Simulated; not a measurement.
# Ca on Au(111): change of the work function

Aim: the work function of Au(111) at several coverages of Ca (fcc site), and the dipole that each adsorbate carries.

Calculated with an electronic-structure code; plane-wave DFT, PBE, built-in PAW.

## 1. The starting structure

The cell holds 4 atoms: 4 Au. Cell: a = 2.885 Å, b = 2.885 Å, c = 25.067 Å, α = 90.0°, β = 90.0°, γ = 60.0°. Vacuum lies along c.

## 2. The clean slab

The bare slab comes first, as the zero from which every change is counted. The two lowest layers are held at bulk places and the upper ones relax. The dipole correction removes the false field that a one-sided slab makes across the periodic vacuum, so each face gets a flat vacuum level of its own.

Contents of input.yaml:

```yaml
crystal:
  lattice:
    - [2.8849956672, 0.0, 0.0]
    - [1.4424978336, 2.4984795376, 0.0]
    - [0.0, 0.0, 25.0667672949]
  atoms:
    - { symbol: Au, position: [0.0, 0.0, 0.3590411118] }
    - { symbol: Au, position: [0.3333333333, 0.3333333333, 0.4530137039] }
    - { symbol: Au, position: [0.6666666667, 0.6666666667, 0.5469862961] }
    - { symbol: Au, position: [0.0, 0.0, 0.6409588882] }
kpoints:
  mp_grid: { grid: [12, 12, 1] }
hamiltonian:
  xc: pbe
scf:
  occupations: { method: fermi_dirac, width: 0.1 }
  convergence: { dr2_threshold: 1.0e-08 }
efield:
  axis: 3
  dipole_correction: true
  ramp_position: 0.97
  ramp_width: 0.06
relax:
  f_tol: 0.02
  max_steps: 60
  constraints: [{ sites: [0, 1] }]
output:
  write_potential: true
  write_density: true
  volumetric_format: npy
```

Run with:

```bash
$ dft run input.yaml --threads 4 --pin off --max-ram 16384MiB --backend cpu --events-out ev --progress --plain --runs-dir out
```

Numbers of over 12 decimals in the logs are rounded to 6 here.

The log of the run:

```text
Engine: dft, aarch64-unknown-linux-gnu
Pseudopotentials: kind: paw
Pseudopotential: Au, paw, valence charge 19, recommended cutoff 420 eV (normal), Au.paw
Functional definition: PBE
  parameter kappa = 0.804
  parameter beta = 0.066725
  exchange = pbe_x(kappa = kappa, mu = beta*pi^2/3)
  correlation = pbe_c(beta = beta)
Crystal: 4 atoms, lattice volume = 180.684 Å³
Basis set: ecut = 420 eV, 3551 PW (Γ), exchange–correlation on 40×40×360 points (8 copies of the dense FFT grid, shifted against one another)
Bands: 46, of which v1, the nominal top of the filled ones, is band 38 counted from 1 (37 counted from 0)
Symmetry: 6 space group operations
k-points: 19 of 144 (time reversal used)
Non-local potential: Au, projectors of the file, l = 0: 3, l = 1: 2, l = 2: 2, l = 3: 1
PAW form: soft (Blöchl's): semilocal exchange-correlation on the pseudo side does not see the compensation charge
PAW one-centre angular grid: Au, 590 points (default); XC on 64 Gauss nodes
Initial density: superposition of atomic densities (neutral atoms: chi_scale 0, normalization atom), corrected by the library's trained network
Initial wavefunctions: pseudopotential atomic-orbital guess
Functional: x = pbe(κ = 0.804, μ = 0.219515), c = pbe(β = 0.066725)
SCF iter   1: F=—  HF=-52596.643584 eV  |F-HF|=—  |Δ(HF+E_count)|=         —  Δρ=2.65e-3  dr2=1.90e-1  ethr=1.77e-3  p=0.000 e·Å  D=2.37e-14 V/Å  ΔV_dip=-0.00 eV  dr2_dipole=3.36e-8  V_vac-E_F(+/−)=4.66/4.66 eV  ⟨swp⟩=8.5  Hψ=3805  notcnv=0  defer=13
efield: sawtooth ramp at fractional position 0.9700 (set: `efield.ramp_position`, or a place that a band, a saddle search or an elastic batch's reference lends), width 0.0600; the density the first Hamiltonian is built on has a dipole p = 0.000 e·Å; the dipole correction subtracts the counter field D = 2.37e-14 V/Å, which shifts the + side's vacuum level by -0.00 eV against the − side's; the planar-averaged density in the ramp window peaks in size at 8.1e-6 e/Å³
preconditioner: auto → LDOS  [metal: Δε(μ)=0.172 eV  Ē_g=9.110 eV  σ=0.100 eV  W_gap=0.38  n_scr=18 (ndim 8)  ℏωp=18.3 eV  f_vac=0.579  D(μ)=1.84/eV (n_scr^D=10)  β→1.0]
SCF iter   2: F=—  HF=-52596.644384 eV  |F-HF|=—  |Δ(HF+E_count)|=   8.00e-4  Δρ=2.54e-3  dr2=2.99e-2  ethr=2.50e-4  p=-0.000 e·Å  D=-4.26e-5 V/Å  ΔV_dip=0.00 eV  dr2_dipole=1.07e-8  V_vac-E_F(+/−)=5.15/5.15 eV  ⟨swp⟩=2.2  Hψ=1469  notcnv=0  defer=30
SCF iter   3: F=—  HF=-52596.638979 eV  |F-HF|=—  |Δ(HF+E_count)|=   5.40e-3  Δρ=5.04e-4  dr2=1.80e-3  ethr=3.94e-5  p=-0.000 e·Å  D=-1.46e-5 V/Å  ΔV_dip=0.00 eV  dr2_dipole=1.41e-8  V_vac-E_F(+/−)=5.06/5.05 eV  ⟨swp⟩=2.0  Hψ=1309  notcnv=0  defer=30
SCF iter   4: F=—  HF=-52596.638909 eV  |F-HF|=—  |Δ(HF+E_count)|=   6.97e-5  Δρ=2.39e-4  dr2=4.64e-4  ethr=2.37e-6  p=-0.000 e·Å  D=-5.97e-6 V/Å  ΔV_dip=0.00 eV  dr2_dipole=7.06e-11  V_vac-E_F(+/−)=5.08/5.08 eV  ⟨swp⟩=2.3  Hψ=1444  notcnv=0  defer=30
SCF iter   5: F=—  HF=-52596.638859 eV  |F-HF|=—  |Δ(HF+E_count)|=   5.07e-5  Δρ=6.27e-5  dr2=1.28e-5  ethr=6.10e-7  p=-0.000 e·Å  D=-2.83e-6 V/Å  ΔV_dip=0.00 eV  dr2_dipole=2.71e-11  V_vac-E_F(+/−)=5.09/5.09 eV  ⟨swp⟩=2.1  Hψ=1264  notcnv=0  defer=30
SCF iter   6: F=—  HF=-52596.638839 eV  |F-HF|=—  |Δ(HF+E_count)|=   2.00e-5  Δρ=1.93e-5  dr2=5.65e-7  ethr=1.68e-8  p=-0.000 e·Å  D=-1.46e-6 V/Å  ΔV_dip=0.00 eV  dr2_dipole=6.15e-11  V_vac-E_F(+/−)=5.09/5.09 eV  ⟨swp⟩=3.1  Hψ=1629  notcnv=0  defer=30
SCF iter   7: F=—  HF=-52596.638889 eV  |F-HF|=—  |Δ(HF+E_count)|=   5.02e-5  Δρ=6.30e-6  dr2=5.33e-8  ethr=7.43e-10  p=-0.000 e·Å  D=-6.57e-7 V/Å  ΔV_dip=0.00 eV  dr2_dipole=1.61e-11  V_vac-E_F(+/−)=5.09/5.09 eV  ⟨swp⟩=2.0  Hψ=1292  notcnv=0  defer=30
SCF iter   8: F=-52596.638889 eV  HF=-52596.638889 eV  |F-HF|=8.66e-9  |Δ(HF+E_count)|=   2.57e-7  Δρ=1.33e-6  dr2=2.76e-9  ethr=1.32e-11  p=-0.000 e·Å  D=-9.20e-8 V/Å  ΔV_dip=0.00 eV  dr2_dipole=5.08e-13  V_vac-E_F(+/−)=5.09/5.09 eV  ⟨swp⟩=10.6  Hψ=6254  notcnv=0
SCF 1 converged in 8 iterations: F = -52596.638889 eV  dr2 = 2.76e-9
  greatest PAW one-centre occupation: 1.000 electrons in one spin orbital (limit 2), on the Au atom at site 0 (counted from 0), in its partial waves of l = 0
relax step   1: F+E_penalty+E_count = -52596.63888925 eV  Δ(F+E_penalty+E_count) = +0.000e0 eV  max|allowed force component| = 4.529e-1 eV/Å  Δτ_max = 0.0000 Å  (8 SCF iters, accepted)
Initial density: handed on by an earlier stage of this run
Initial wavefunctions: those handed on with the density
iter 1 solved again at ethr=6.60e-5 eV; its pass at ethr=3.10e-3 eV (dr2=5.02e-2 eV) is discarded
SCF iter   1: F=—  HF=-52596.690385 eV  |F-HF|=—  |Δ(HF+E_count)|=         —  Δρ=5.26e-3  dr2=5.37e-2  ethr=6.60e-5  p=0.000 e·Å  D=2.10e-6 V/Å  ΔV_dip=-0.00 eV  dr2_dipole=6.16e-4  V_vac-E_F(+/−)=5.11/5.11 eV  ⟨swp⟩=2.0  Hψ=3735  notcnv=0  defer=19
efield: sawtooth ramp at fractional position 0.9700 (set: `efield.ramp_position`, or a place that a band, a saddle search or an elastic batch's reference lends), width 0.0600; the density the first Hamiltonian is built on has a dipole p = 0.000 e·Å; the dipole correction subtracts the counter field D = 2.10e-6 V/Å, which shifts the + side's vacuum level by -0.00 eV against the − side's; the planar-averaged density in the ramp window peaks in size at 1.2e-5 e/Å³
preconditioner: auto → LDOS  [metal: Δε(μ)=0.042 eV  Ē_g=9.104 eV  σ=0.100 eV  W_gap=0.10  n_scr=18 (ndim 8)  ℏωp=18.3 eV  f_vac=0.572  D(μ)=2.06/eV (n_scr^D=10)  β→1.0]
SCF iter   2: F=—  HF=-52596.694783 eV  |F-HF|=—  |Δ(HF+E_count)|=   4.40e-3  Δρ=3.93e-3  dr2=9.20e-2  ethr=6.60e-5  p=0.004 e·Å  D=3.99e-3 V/Å  ΔV_dip=-0.10 eV  dr2_dipole=1.25e-2  V_vac-E_F(+/−)=4.99/5.09 eV  ⟨swp⟩=2.4  Hψ=1486  notcnv=0  defer=19
SCF iter   3: F=—  HF=-52596.676923 eV  |F-HF|=—  |Δ(HF+E_count)|=   1.79e-2  Δρ=6.43e-4  dr2=3.08e-3  ethr=6.60e-5  p=-0.002 e·Å  D=-1.74e-3 V/Å  ΔV_dip=0.04 eV  dr2_dipole=9.43e-4  V_vac-E_F(+/−)=5.14/5.10 eV  ⟨swp⟩=2.1  Hψ=1442  notcnv=0  defer=19
SCF iter   4: F=—  HF=-52596.676895 eV  |F-HF|=—  |Δ(HF+E_count)|=   2.77e-5  Δρ=3.74e-4  dr2=7.20e-4  ethr=4.05e-6  p=-0.002 e·Å  D=-2.42e-3 V/Å  ΔV_dip=0.06 eV  dr2_dipole=5.96e-5  V_vac-E_F(+/−)=5.15/5.09 eV  ⟨swp⟩=2.1  Hψ=1311  notcnv=0  defer=22
SCF iter   5: F=—  HF=-52596.676747 eV  |F-HF|=—  |Δ(HF+E_count)|=   1.48e-4  Δρ=7.00e-5  dr2=3.56e-5  ethr=9.47e-7  p=-0.003 e·Å  D=-3.00e-3 V/Å  ΔV_dip=0.08 eV  dr2_dipole=5.36e-6  V_vac-E_F(+/−)=5.17/5.09 eV  ⟨swp⟩=2.1  Hψ=1300  notcnv=0  defer=22
[...]
efield: sawtooth ramp at fractional position 0.9700 (set: `efield.ramp_position`, or a place that a band, a saddle search or an elastic batch's reference lends), width 0.0600; the density the first Hamiltonian is built on has a dipole p = -0.003 e·Å; the dipole correction subtracts the counter field D = -2.99e-3 V/Å, which shifts the + side's vacuum level by +0.08 eV against the − side's; the planar-averaged density in the ramp window peaks in size at 1.1e-5 e/Å³
preconditioner: auto → LDOS  [metal: Δε(μ)=0.030 eV  Ē_g=9.090 eV  σ=0.100 eV  W_gap=0.07  n_scr=18 (ndim 8)  ℏωp=18.3 eV  f_vac=0.571  D(μ)=2.08/eV (n_scr^D=10)  β→1.0]
SCF iter   2: F=—  HF=-52596.680202 eV  |F-HF|=—  |Δ(HF+E_count)|=   4.92e-5  Δρ=1.03e-3  dr2=4.91e-3  ethr=7.51e-6  p=-0.001 e·Å  D=-1.07e-3 V/Å  ΔV_dip=0.03 eV  dr2_dipole=1.07e-3  V_vac-E_F(+/−)=5.12/5.09 eV  ⟨swp⟩=2.3  Hψ=1669  notcnv=0  defer=32
SCF iter   3: F=—  HF=-52596.679210 eV  |F-HF|=—  |Δ(HF+E_count)|=   9.93e-4  Δρ=1.75e-4  dr2=8.20e-5  ethr=6.46e-6  p=-0.003 e·Å  D=-2.60e-3 V/Å  ΔV_dip=0.07 eV  dr2_dipole=9.63e-6  V_vac-E_F(+/−)=5.16/5.09 eV  ⟨swp⟩=2.0  Hψ=1319  notcnv=0  defer=32
SCF iter   4: F=—  HF=-52596.679208 eV  |F-HF|=—  |Δ(HF+E_count)|=   1.73e-6  Δρ=6.40e-5  dr2=1.93e-5  ethr=1.08e-7  p=-0.003 e·Å  D=-2.59e-3 V/Å  ΔV_dip=0.06 eV  dr2_dipole=7.14e-6  V_vac-E_F(+/−)=5.15/5.09 eV  ⟨swp⟩=3.1  Hψ=1610  notcnv=0  defer=32
SCF iter   5: F=—  HF=-52596.679204 eV  |F-HF|=—  |Δ(HF+E_count)|=   3.76e-6  Δρ=3.22e-5  dr2=5.79e-6  ethr=2.54e-8  p=-0.003 e·Å  D=-2.71e-3 V/Å  ΔV_dip=0.07 eV  dr2_dipole=1.92e-6  V_vac-E_F(+/−)=5.16/5.09 eV  ⟨swp⟩=2.3  Hψ=1097  notcnv=0  defer=32
SCF iter   6: F=—  HF=-52596.679242 eV  |F-HF|=—  |Δ(HF+E_count)|=   3.76e-5  Δρ=7.79e-6  dr2=3.31e-7  ethr=7.61e-9  p=-0.003 e·Å  D=-2.76e-3 V/Å  ΔV_dip=0.07 eV  dr2_dipole=1.30e-7  V_vac-E_F(+/−)=5.16/5.09 eV  ⟨swp⟩=2.6  Hψ=1366  notcnv=0  defer=32
SCF iter   7: F=-52596.679242 eV  HF=-52596.679242 eV  |F-HF|=2.74e-8  |Δ(HF+E_count)|=   1.19e-9  Δρ=2.02e-6  dr2=8.84e-9  ethr=1.32e-11  p=-0.003 e·Å  D=-2.78e-3 V/Å  ΔV_dip=0.07 eV  dr2_dipole=7.29e-10  V_vac-E_F(+/−)=5.16/5.09 eV  ⟨swp⟩=9.0  Hψ=6701  notcnv=0
SCF 3 converged in 7 iterations: F = -52596.679242 eV  dr2 = 8.84e-9
relax step   3: F+E_penalty+E_count = -52596.67924179 eV  Δ(F+E_penalty+E_count) = -2.442e-3 eV  max|allowed force component| = 3.338e-2 eV/Å  Δτ_max = 0.0445 Å  (7 SCF iters, accepted)
SCF iter   1: F=—  HF=-52596.679314 eV  |F-HF|=—  |Δ(HF+E_count)|=         —  Δρ=2.15e-4  dr2=1.30e-4  ethr=1.62e-6  p=-0.003 e·Å  D=-2.78e-3 V/Å  ΔV_dip=0.07 eV  dr2_dipole=2.24e-5  V_vac-E_F(+/−)=5.16/5.09 eV  ⟨swp⟩=3.0  Hψ=1833  notcnv=0  defer=33
efield: sawtooth ramp at fractional position 0.9700 (set: `efield.ramp_position`, or a place that a band, a saddle search or an elastic batch's reference lends), width 0.0600; the density the first Hamiltonian is built on has a dipole p = -0.003 e·Å; the dipole correction subtracts the counter field D = -2.78e-3 V/Å, which shifts the + side's vacuum level by +0.07 eV against the − side's; the planar-averaged density in the ramp window peaks in size at 1.2e-5 e/Å³
preconditioner: auto → LDOS  [metal: Δε(μ)=0.025 eV  Ē_g=9.092 eV  σ=0.100 eV  W_gap=0.06  n_scr=18 (ndim 8)  ℏωp=18.3 eV  f_vac=0.571  D(μ)=2.08/eV (n_scr^D=10)  β→1.0]
SCF iter   2: F=—  HF=-52596.679308 eV  |F-HF|=—  |Δ(HF+E_count)|=   5.60e-6  Δρ=1.39e-4  dr2=8.08e-5  ethr=1.71e-7  p=-0.003 e·Å  D=-3.01e-3 V/Å  ΔV_dip=0.08 eV  dr2_dipole=1.10e-5  V_vac-E_F(+/−)=5.17/5.09 eV  ⟨swp⟩=2.6  Hψ=1757  notcnv=0  defer=33
SCF iter   3: F=—  HF=-52596.679289 eV  |F-HF|=—  |Δ(HF+E_count)|=   1.93e-5  Δρ=2.59e-5  dr2=1.41e-6  ethr=1.06e-7  p=-0.003 e·Å  D=-2.83e-3 V/Å  ΔV_dip=0.07 eV  dr2_dipole=1.28e-7  V_vac-E_F(+/−)=5.16/5.09 eV  ⟨swp⟩=2.0  Hψ=1266  notcnv=0  defer=33
SCF iter   4: F=—  HF=-52596.679345 eV  |F-HF|=—  |Δ(HF+E_count)|=   5.59e-5  Δρ=7.47e-6  dr2=1.30e-7  ethr=1.86e-9  p=-0.003 e·Å  D=-2.85e-3 V/Å  ΔV_dip=0.07 eV  dr2_dipole=3.26e-9  V_vac-E_F(+/−)=5.16/5.09 eV  ⟨swp⟩=2.8  Hψ=1607  notcnv=0  defer=33
SCF iter   5: F=-52596.679345 eV  HF=-52596.679345 eV  |F-HF|=1.65e-8  |Δ(HF+E_count)|=   1.93e-9  Δρ=1.59e-6  dr2=5.86e-9  ethr=1.32e-11  p=-0.003 e·Å  D=-2.84e-3 V/Å  ΔV_dip=0.07 eV  dr2_dipole=1.52e-10  V_vac-E_F(+/−)=5.16/5.09 eV  ⟨swp⟩=8.5  Hψ=6506  notcnv=0
SCF 4 converged in 5 iterations: F = -52596.679345 eV  dr2 = 5.86e-9
relax step   4: F+E_penalty+E_count = -52596.67934504 eV  Δ(F+E_penalty+E_count) = -1.032e-4 eV  max|allowed force component| = 3.323e-4 eV/Å  Δτ_max = 0.0072 Å  (5 SCF iters, accepted)
NSCF: frozen V_eff on 19 k-points
the band table was solved once a step of the walk had ended and its energy, with any forces and stress, was formed, with the checks that follow a solve (4847 applications of the Hamiltonian). They found nothing against the state; the energy, forces and stress were not computed again (output.eigenvalues in the input reference)
WARN: The input density's exchange-correlation potential varies sharply where the density is thin. Do not read a vacuum level from v_tot or v_xc, or from such a field of the output density. On a cell that repeats whose density bears no net charge and no dipole along the vacuum's axis use v_es (v_loc + v_h of the components); under efield.dipole_correction with no amplitude use v_es + v_field, which holds any external [...]
SCF converged after 5 iterations
Free energy (F): -52596.679345 eV
Harris-Foulkes:  -52596.679345 eV  (|F-HF|=1.65e-8)
Internal energy: -52596.616976 eV  (E = F + TS)
E sigma→0 (E₀):  -52596.648161 eV
Entropy (-TS):   -0.062369 eV (-15.592 meV/atom)
Fermi energy:    4.576791 eV
Dipole field:    D = -0.002861 V/Å  (p = -0.002857 e·Å, saw-weighted, corrected)
Work function:   Φ+ = 5.1611 eV   Φ− = 5.0894 eV
Levels:          The Fermi level and band energies are counted from a zero that moves with the ramp; work functions are not
--- Per-component energies (eV) ---
  E_band       = -2028.269011
  E_kinetic    = 2417.174751
  E_local      = -123812.546977  (includes V_loc(G=0)·N_el)
  E_nonlocal   = 297.482364
  E_hartree    = 60807.442107
  E_xc         = -909.996381
  E_vxc        = -1098.008811  (∫ρ·V_xc dr)
  E_paw        = -38827.364876  (= ΣΔE_a)
  E_vpaw       = -1447.265215  (= ΣTr[D̂ρ^β])
  E_aug_tail   = 0.005791  (compensation charges beyond the density's cutoff)
  E_efield     = 0.000004  (sawtooth field / dipole correction)
  E_vefield    = 0.016683  (∫n·V_field dr)
  E_ewald      = 47431.186242
  E_smearing   = -0.062369  (= −TS)
  E_closure    = 0.000000  (closes the sum)
  Σ components = -52596.679345   (vs F -52596.679345, Δ=0.00e0)
--- Forces (eV/Å), atoms counted from 1 ---
  atom   1  Au    -0.00000000     0.00000000    -0.46100372
  atom   2  Au     0.00000000    -0.00000000     0.46099678
  atom   3  Au     0.00000000    -0.00000000    -0.00028478
  atom   4  Au     0.00000000    -0.00000000     0.00033228
  max |Σ_I F_I| component: 4.06e-5 eV/Å
--- Band table (eV; the first three rows and the last of 19) ---
  k-point 0: bands = [... 34 lower, 1.7691, 2.2535, 2.2535, 2.5120, 2.5120, 3.2454, 4.5875, 8.8871, ... 4 higher]
  k-point 1: bands = [... 34 lower, 1.7913, 1.9875, 2.2470, 2.3346, 2.5176, 3.6533, 5.1813, 8.9999, ... 4 higher]
  k-point 2: bands = [... 34 lower, 1.7371, 1.7451, 2.2250, 2.5297, 2.6213, 4.3338, 6.3960, 9.3547, ... 4 higher]
  k-point 18: bands = [... 34 lower, 2.3516, 2.3787, 7.4935, 7.5162, 7.5524, 8.1112, 9.4211, 9.4522, ... 4 higher]
--- Relaxed structure (4 steps of the walk, 4 accepted, 0 SCFs on fresh bases) ---
  F+E_penalty+E_count = -52596.67934504 eV   max|allowed force component| = 3.323e-4 eV/Å
  atoms:
    - { symbol: Au, position: [0.0, 0.0, 0.359041] }
    - { symbol: Au, position: [0.333333, 0.333333, 0.453014] }
    - { symbol: Au, position: [0.666667, 0.666667, 0.550234] }
    - { symbol: Au, position: [1.4451656389014542e-17, 0, 0.649948] }
```

Elapsed: 10 s, on 4 threads of Arm Neoverse V2, shared host; peak memory 0.51 GiB.

Relaxation path:

| step | energy less that of the first step (eV) | largest force component (eV/Å) |
| --- | --- | --- |
| 1 | 0.0000 | 0.4529 |
| 2 | -0.0379 | 0.1601 |
| 3 | -0.0404 | 0.0334 |
| 4 | -0.0405 | 0.0003 |

The run keeps the 6 symmetry operations that it works with, so distortions that break them were not tested.

The atoms that moved most (Å):

| atom | dx | dy | dz | length |
| --- | --- | --- | --- | --- |
| Au4 | 0.000 | 0.000 | 0.225 | 0.225 |
| Au3 | 0.000 | 0.000 | 0.081 | 0.081 |

The relaxed structure:

```cif
data_structure
_symmetry_space_group_name_H-M 'P 1'
_symmetry_Int_Tables_number 1
_cell_length_a 2.8850
_cell_length_b 2.8850
_cell_length_c 25.0668
_cell_angle_alpha 90.000
_cell_angle_beta 90.000
_cell_angle_gamma 60.000
_cell_volume 180.68
loop_
_atom_site_label
_atom_site_type_symbol
_atom_site_fract_x
_atom_site_fract_y
_atom_site_fract_z
_atom_site_occupancy
Au1 Au 0.00000 0.00000 0.35904 1
Au2 Au 0.33333 0.33333 0.45301 1
Au3 Au 0.66667 0.66667 0.55023 1
Au4 Au 0.00000 0.00000 0.64995 1
```

Numbers from this step:

* energy at zero smearing: -52596.6482 eV
* work function, upper face: 5.161 eV
* work function, lower face: 5.089 eV
* dipole along the normal: -0.002857 e·Å
* step between the vacuum levels: 0.07172 eV

Running mean over 2.356 Å of the planar mean; the ramp of the sawtooth is left out. Electron's electrostatic potential energy less the Fermi level against z:

| z (Å) | electron's electrostatic potential energy less the Fermi level (eV) |
| --- | --- |
| 3.5 | 5.09 |
| 4.0 | 5.09 |
| 4.5 | 5.09 |
| 5.0 | 5.09 |
| 5.5 | 5.07 |
| 6.0 | 5.03 |
| 6.5 | 4.84 |
| 7.0 | 4.02 |
| 7.5 | 1.06 |
| 8.0 | -3.47 |
| 8.5 | -7.10 |
| 9.0 | -8.30 |
| 9.5 | -8.57 |
| 10.0 | -8.66 |
| 10.5 | -8.70 |
| 11.0 | -8.73 |
| 11.5 | -8.66 |
| 12.0 | -8.28 |
| 12.5 | -8.00 |
| 13.0 | -8.13 |
| 13.5 | -8.52 |
| 14.0 | -8.47 |
| 14.5 | -7.78 |
| 15.0 | -7.31 |
| 15.5 | -7.54 |
| 16.0 | -8.13 |
| 16.5 | -7.87 |
| 17.0 | -5.77 |
| 17.5 | -1.46 |
| 18.0 | 2.69 |
| 18.5 | 4.60 |
| 19.0 | 5.02 |
| 19.5 | 5.13 |
| 20.0 | 5.15 |
| 20.5 | 5.16 |
| 21.0 | 5.16 |
| 21.5 | 5.16 |
| 22.0 | 5.16 |

The relaxation took 4 steps and lowered the energy by 0.040 eV; the largest force on the free atoms ends at 3.3e-4 eV/Å.

The work function of the upper face is 5.16 eV.

[end of part 1 of 3]

[Logs are printed without paths, hosts, clocks, repeated set-up lines and the standing remarks that a program may print on its own settings, such as how far it seeks lower states.]

[Hosts, paths, dates, database ids (printed as entryN), source tags and the programs' standing remarks are cut or masked in the printed files.]

[Maps of the electrostatic potential energy from the program leave out the sawtooth potential of an applied field or a dipole correction, so their vacuum need not be flat; planar profiles and work functions include it.]
